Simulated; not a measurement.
# Stack of 1T-CaBr2 under 1T-PbCl2, shifted by a third of the diagonal in a perpendicular field

What dipole does a perpendicular field induce in the stack of 1T-CaBr2 under 1T-PbCl2, shifted by a third of the diagonal, and does the gap follow? A positive field points along +c.

Program: an electronic-structure code. Level of theory: plane-wave DFT, PBE-D3(BJ), built-in PAW. Results are calculated unless marked as measured.

Report form: the programs' logs are mostly left out.

**1. The structure**

The cell holds 6 atoms: 2 Br, 1 Ca, 2 Cl and 1 Pb. Its edges and angles: a = 3.822 Å, b = 3.822 Å, c = 49.168 Å, α = 90.0°, β = 90.0°, γ = 120.0°. Regions: layer 1: 1T-CaBr2, 3 atoms (2 Br and 1 Ca); layer 2: 1T-PbCl2, 3 atoms (2 Cl and 1 Pb). Vacuum lies along c.

Structure file:

```cif
data_structure
_symmetry_space_group_name_H-M 'P 1'
_symmetry_Int_Tables_number 1
_cell_length_a 3.8223
_cell_length_b 3.8223
_cell_length_c 49.1682
_cell_angle_alpha 90.000
_cell_angle_beta 90.000
_cell_angle_gamma 120.000
_cell_volume 622.11
loop_
_atom_site_label
_atom_site_type_symbol
_atom_site_fract_x
_atom_site_fract_y
_atom_site_fract_z
_atom_site_occupancy
Br1 Br 0.66667 0.33333 0.40778 1
Ca2 Ca 0.00000 0.00000 0.43853 1
Br3 Br 0.33333 0.66667 0.46929 1
Cl4 Cl 0.00000 0.00000 0.53335 1
Pb5 Pb 0.33333 0.66667 0.56278 1
Cl6 Cl 0.66667 0.33333 0.59222 1
```

**2. Relaxing the slab**

The starting cell is a guess, so the in-plane lattice and the atoms are relaxed first, with the slab cut off from its images along the normal.

Input file input.yaml:

```yaml
crystal:
  lattice:
    - [3.822321, 0.0, 0.0]
    - [-1.9111605, 3.3102270874, 0.0]
    - [0.0, 0.0, 49.1682363288]
  atoms:
    - { symbol: Br, position: [0.6666666667, 0.3333333333, 0.4077835915] }
    - { symbol: Ca, position: [0.0, 0.0, 0.4385343899] }
    - { symbol: Br, position: [0.3333333333, 0.6666666667, 0.4692851883] }
    - { symbol: Cl, position: [0.0, 0.0, 0.5333509395] }
    - { symbol: Pb, position: [0.3333333333, 0.6666666667, 0.562783674] }
    - { symbol: Cl, position: [0.6666666667, 0.3333333333, 0.5922164085] }
  periodic: [true, true, false]
kpoints:
  mp_grid: { grid: [12, 12, 1] }
hamiltonian:
  xc: pbe
  dispersion: d3bj
scf:
  occupations: { method: fermi_dirac, width: 0.05 }
  convergence: { dr2_threshold: 1.0e-09 }
relax:
  f_tol: 0.004
  max_steps: 90
  cell: {}
output:
  write_potential: true
  write_density: true
  volumetric_format: npy
```

Command:

```bash
dft run input.yaml --threads 2 --pin off --max-ram 4096MiB --backend cpu --events-out ev --progress --plain --runs-dir out
```

Run time: 15 min. Hardware: 2 threads of Intel Xeon at 2.50GHz (Skylake/Cascade Lake), shared host; peak memory 1.1 GiB; 26 min of CPU time.

Step by step:

```
step  energy less that of the first step (eV)  largest force component (eV/Å)  volume (Å³)
   1                                   0.0000                          2.6277       622.11
   2                                  -1.3005                          0.8391       643.77
   3                                  -1.7461                          0.2569       694.27
   4                                  -1.8921                          0.1321       747.21
   5                                  -1.9115                          0.0686       777.18
   6                                  -1.9133                          0.0463       777.46
   7                                  -1.9137                          0.0073       777.52
   8                                  -1.9137                          0.0009       777.40
  9*                                  -1.9202                          0.0009       777.40
  10                                  -1.9203                          0.0014       779.81
  11                                  -1.9204                          0.0011       781.16
 12*                                  -1.9204                          0.0011       781.16
```

Relaxation steps marked * repeat the geometry before them on a plane-wave basis chosen anew for their cell, so energy and pressure can jump there.

Forces are held to the 6 operations that the run works with; a distortion that breaks them can't arise in this run.

```
cell as run  before  after   change
      a (Å)   3.822  4.283  +12.1 %
      b (Å)   3.822  4.283  +12.1 %
```

The atoms that moved most (Å, along periodic axes as changes of fractional coordinates times the final cell, across vacuum about the mean position):

```
atom     dx     dy      dz  length
 Cl4  0.000  0.000  -0.154   0.154
 Br3  0.000  0.000   0.088   0.088
 Ca2  0.000  0.000   0.069   0.069
 Pb5  0.000  0.000  -0.069   0.069
 Br1  0.000  0.000   0.035   0.035
 Cl6  0.000  0.000   0.031   0.031
```

Final coordinates:

```xyz
6
Lattice="4.2831 0.0000 0.0000 -2.1416 3.7093 0.0000 0.0000 0.0000 49.1682" Properties=species:S:1:pos:R:3
Br    2.1416    1.2364   20.0850
Ca    0.0000    0.0000   21.6308
Br    0.0000    2.4729   23.1619
Cl    0.0000    0.0000   26.0700
Pb    0.0000    2.4729   27.6023
Cl    2.1416    1.2364   29.1491
```

Numbers from this step:

- gap on the k-mesh: 3.125 eV

The lattice constant a goes from 3.822 to 4.283 Å.

**3. Atoms held, field 0, start network**

A sawtooth potential applies the field, turning back in the middle of the vacuum. With the dipole correction the typed value is the field outside the slab. The induced dipole is small, so the SCF threshold is tight.

The cell differs from the one that the last finished run ended in (c 49.168 → 27.064 Å).

Input file input.yaml:

```yaml
crystal:
  lattice:
    - [4.2831456949, 0.0, 0.0]
    - [-2.1415728474, 3.7093129799, 0.0]
    - [0.0, 0.0, 27.0640259233]
  atoms:
    - { symbol: Br, position: [0.6666666667, 0.3333333333, 0.3325447598] }
    - { symbol: Ca, position: [0.0, 0.0, 0.3896596024] }
    - { symbol: Br, position: [0.3333333333, 0.6666666667, 0.4462335637] }
    - { symbol: Cl, position: [0.0, 0.0, 0.5536866227] }
    - { symbol: Pb, position: [0.3333333333, 0.6666666667, 0.6103016467] }
    - { symbol: Cl, position: [0.6666666667, 0.3333333333, 0.6674552402] }
kpoints:
  mp_grid: { grid: [12, 12, 1] }
  band_path:
    path: [[0, 0, 0], [0.5, 0, 0], [0.33333333, 0.33333333, 0], [0, 0, 0]]
    npoints: 16
hamiltonian:
  xc: pbe
  dispersion: d3bj
scf:
  occupations: { method: fermi_dirac, width: 0.02585 }
  convergence: { dr2_threshold: 1.0e-10 }
efield:
  axis: 3
  dipole_correction: true
  ramp_position: 0.97
  ramp_width: 0.06
  amplitude: 0
output:
  dos: { projected: true, e_range: [-6, 5] }
  write_potential: true
  write_density: true
  volumetric_format: npy
  elf: true
```

Wall time 71 s (2 threads); peak memory 0.83 GiB.

This step gave:

| Item | Value |
| --- | --- |
| dipole along the normal | -0.003537 e·Å |
| gap along the path | 3.125 eV |
| smallest direct gap along the path | 3.292 eV |
| step between the vacuum levels | 0.04028 eV |
| ionisation energy, upper face | 7.325 eV |
| electron affinity, upper face | 4.200 eV |
| ionisation energy, lower face | 7.285 eV |
| gap, the smaller of path and mesh | 3.125 eV |

Running mean over a fixed 2.7 Å (it still follows the layers) of the planar mean; the ramp of the sawtooth is left out. The electron's electrostatic potential energy less the Fermi level by z:

```
z (Å)  electron's electrostatic potential energy less the Fermi level (eV)
  3.5                                                                 5.70
  4.0                                                                 5.70
  4.5                                                                 5.70
  5.0                                                                 5.70
  5.5                                                                 5.70
  6.0                                                                 5.68
  6.5                                                                 5.59
  7.0                                                                 5.16
  7.5                                                                 3.59
  8.0                                                                 1.38
  8.5                                                               -0.337
  9.0                                                                -2.08
  9.5                                                                -4.01
 10.0                                                                -4.62
 10.5                                                                -4.37
 11.0                                                                -4.60
 11.5                                                                -4.30
 12.0                                                                -2.49
 12.5                                                               -0.697
 13.0                                                                0.646
 13.5                                                                 1.70
 14.0                                                                 1.78
 14.5                                                                0.719
 15.0                                                                -1.26
 15.5                                                                -3.38
 16.0                                                                -4.49
 16.5                                                                -4.51
 17.0                                                                -4.48
 17.5                                                                -3.47
 18.0                                                                -1.36
 18.5                                                                0.757
 19.0                                                                 2.38
 19.5                                                                 4.04
 20.0                                                                 5.28
 20.5                                                                 5.65
 21.0                                                                 5.72
 21.5                                                                 5.74
 22.0                                                                 5.74
 22.5                                                                 5.74
 23.0                                                                 5.74
 23.5                                                                 5.74
```

The density of states has structure finer than the step of the table below, so its rows give means over 0.2 eV, whole bins alone (the curve runs from -6 to 3.51 eV). Peaks (eV: height): -3.49: 17.4, -3.33: 25.8, -2.86: 33.7, -2.66: 28.1, -2.50: 32.3, -2.42: 64.0, -1.78: 16.8.

Table of density of states by energy, zero at the Fermi level of the run, which the smearing sets inside the gap; means over each step:

energy (eV), density of states (states/eV a cell) and a bar:
```
     -4.8        0.0 
     -4.6        1.2 ##
     -4.4        4.1 #######
     -4.2        3.3 ######
     -4.0        3.7 ######
     -3.8        8.4 ###############
     -3.6        7.8 #############
     -3.4       12.3 #####################
     -3.2        7.3 #############
     -3.0        7.2 ############
     -2.8       17.2 ##############################
     -2.6       11.6 ####################
     -2.4       17.4 ##############################
     -2.2        7.7 #############
     -2.0        5.6 ##########
     -1.8        8.5 ###############
     -1.6        2.0 ###
     -1.4        0.0 
     -1.2        0.0 
     -1.0        0.0 
     -0.8        0.0 
     -0.6        0.0 
     -0.4        0.0 
     -0.2        0.0 
      0.0        0.0 
      0.2        0.0 
      0.4        0.0 
      0.6        0.0 
      0.8        0.0 
      1.0        0.0 
      1.2        0.0 
      1.4        0.0 
      1.6        0.2 
      1.8        0.4 #
      2.0        0.5 #
      2.2        0.7 #
      2.4        3.2 ######
      2.6        1.8 ###
      2.8        1.5 ###
      3.0        3.1 #####
      3.2        5.6 ##########
      3.4        4.0 #######
```

Projected DOS per atom over height of the atomic layer and energy from the Fermi level. Layers: Br Ca Br Cl Pb Cl from below.

Ten even steps from '_' (0.00 states/eV) to '@' (4.22 states/eV), each cell a mean:
```
________++__
________==__
________==__
____________
____________
____________
____________
____________
____________
____________
____________
____________
--__----..--
@@__@@..__..
%%__**##__@@
++__++--__==
--__==++..==
______--..::
______::..::
____________
____________
____________
```
Columns: height of the atomic layer (Å) from 9 to 18.1 (not evenly spaced); rows upwards: energy from the Fermi level (eV) from -5.96 to 3.49.

The electronic bands at the labelled points (eV, zero at the Fermi level of the run, which the smearing sets inside the gap):

```
  point  band 23  band 24  band 25  band 26  band 27  band 28  band 29  band 30
      Γ    -2.32    -1.93    -1.93    -1.75     1.54     3.33     3.33     3.49
halfway    -2.47    -2.19    -1.91    -1.80     2.31     3.18     3.44     3.70
      M    -2.50    -2.41    -2.31    -1.90     2.38     3.14     3.94     3.99
halfway    -2.51    -2.42    -2.30    -1.72     2.80     3.49     3.73     3.94
      K    -2.48    -2.42    -2.35    -1.58     3.39     3.41     3.81     4.13
halfway    -2.48    -2.29    -1.95    -1.74     2.73     2.92     3.73     3.80
      Γ    -2.32    -1.93    -1.93    -1.75     1.54     3.33     3.33     3.49
```

ELF in the ca plane at fractional y = 0.000, with atoms of Ca and Cl within 0.2 Å of it. It is the smooth field of the valence electrons, not physical close to the nuclei.

Ten even steps from '0' (0.00) to '9' (0.88), each cell a mean:
```
00000000000000000000017999930000289967985100
00000000000000000001003798510000159999973000
00000000000000000134420122013420026898631000
00000000000000002467764100267762001443111111
00000000000000013578886201578875100000123212
00000000000000013578886301588885200000123222
00000000000000013578875201478874000111112212
00000000000000001346641000136641003676311111
00000000000000000012201465201210038999851000
00000000000000000000005999720000179989984100
00000000000000000000018989940000389945996200
```
Columns run along c (16.0 Å, from fractional 0.07 to 0.66 of the cell), rows up along a (4.3 Å). Atoms in or near the plane, at fractional coordinates: Ca at (0.39, 0.00), Cl at (0.55, 0.00).

Electrostatic potential energy in the ca plane at fractional y = 0.000, with atoms of Ca and Cl within 0.2 Å of it. With pseudopotentials it is smooth inside the atoms' cores, unlike the true potential.

Ten even steps from '0' (-41 eV) to '9' (4 eV), each cell a mean:
```
99999999999999999999874000268999996100289999
99999999999999999999986412578999998523789999
99999999999999999999998777889999999988899999
99999999999999999999999888999999999999988889
99999999999999999999999999999999999999888888
99999999999999999999999999999999999999887788
99999999999999999999999999999999999999988888
99999999999999999999998888899999999999998899
99999999999999999999987655789999999866899999
99999999999999999999985100478999997300489999
99999999999999999999873000168999996000179999
```
Columns run along c (16.0 Å, from fractional 0.07 to 0.66 of the cell; values clipped at the 3rd and 97th percentile), rows up along a (4.3 Å). Atoms in or near the plane, at fractional coordinates: Ca at (0.39, 0.00), Cl at (0.55, 0.00).

Valence density in the ca plane at fractional y = 0.000, with atoms of Ca and Cl within 0.2 Å of it. It is the smooth field of the valence electrons, not physical close to the nuclei.

Values in e/Å³, 6 rows by 16 columns, each cell a mean:
```
0.0 0.0 0.0 0.0 1.2 2.9 0.1 0.0 0.3 1.3 0.7 0.0 0.0 0.0 0.0 0.0
0.0 0.0 0.0 0.1 0.1 0.2 0.1 0.1 0.1 0.3 0.2 0.1 0.1 0.0 0.0 0.0
0.0 0.0 0.0 0.2 0.1 0.1 0.2 0.1 0.0 0.0 0.1 0.2 0.2 0.1 0.0 0.0
0.0 0.0 0.0 0.2 0.1 0.1 0.2 0.1 0.0 0.1 0.1 0.2 0.2 0.1 0.0 0.0
0.0 0.0 0.0 0.1 0.3 0.5 0.1 0.0 0.1 0.6 0.3 0.1 0.0 0.0 0.0 0.0
0.0 0.0 0.0 0.0 1.7 4.0 0.2 0.0 0.4 1.2 0.8 0.0 0.0 0.0 0.0 0.0
```
Columns run along c (16.0 Å, from fractional 0.20 to 0.80 of the cell), rows up along a (4.3 Å). Atoms in or near the plane, at fractional coordinates: Ca at (0.39, 0.00), Cl at (0.55, 0.00).

The gap is 3.12 eV, with the valence edge 7.33 eV and the conduction edge 4.20 eV under the upper vacuum level. Spin-orbit coupling, left out in this run, matters for the bands of elements this heavy.

**4. Single point, field 0.1 V/Å**

Edit input.yaml of step 3 so:

```diff
@@ -26,7 +26,6 @@
   dipole_correction: true
-  ramp_position: 0.97
-  ramp_width: 0.06
-  amplitude: 0
+  ramp_position: 0.9527
+  ramp_width: 0.0879
+  amplitude: 0.1
 output:
-  dos: { projected: true, e_range: [-6, 5] }
   write_potential: true
@@ -34,2 +33 @@
   volumetric_format: npy
-  elf: true
```

Run time: 79 s. Hardware: 2 threads; peak memory 0.75 GiB; 2.6 min of CPU time.

The dipole is 0.0686 e·Å, 0.0722 e·Å from its value without field, and the gap 3.130 eV.

[end of part 1 of 2]

[Logs are printed without paths, hosts, clocks, repeated set-up lines and the standing remarks that a program may print on its own settings, such as how far it seeks lower states.]

[Hosts, paths, dates, database ids (printed as entryN), source tags and the programs' standing remarks are cut or masked in the printed files.]

[Maps of the electrostatic potential energy from the program leave out the sawtooth potential of an applied field or a dipole correction, so their vacuum need not be flat; planar profiles and work functions include it.]
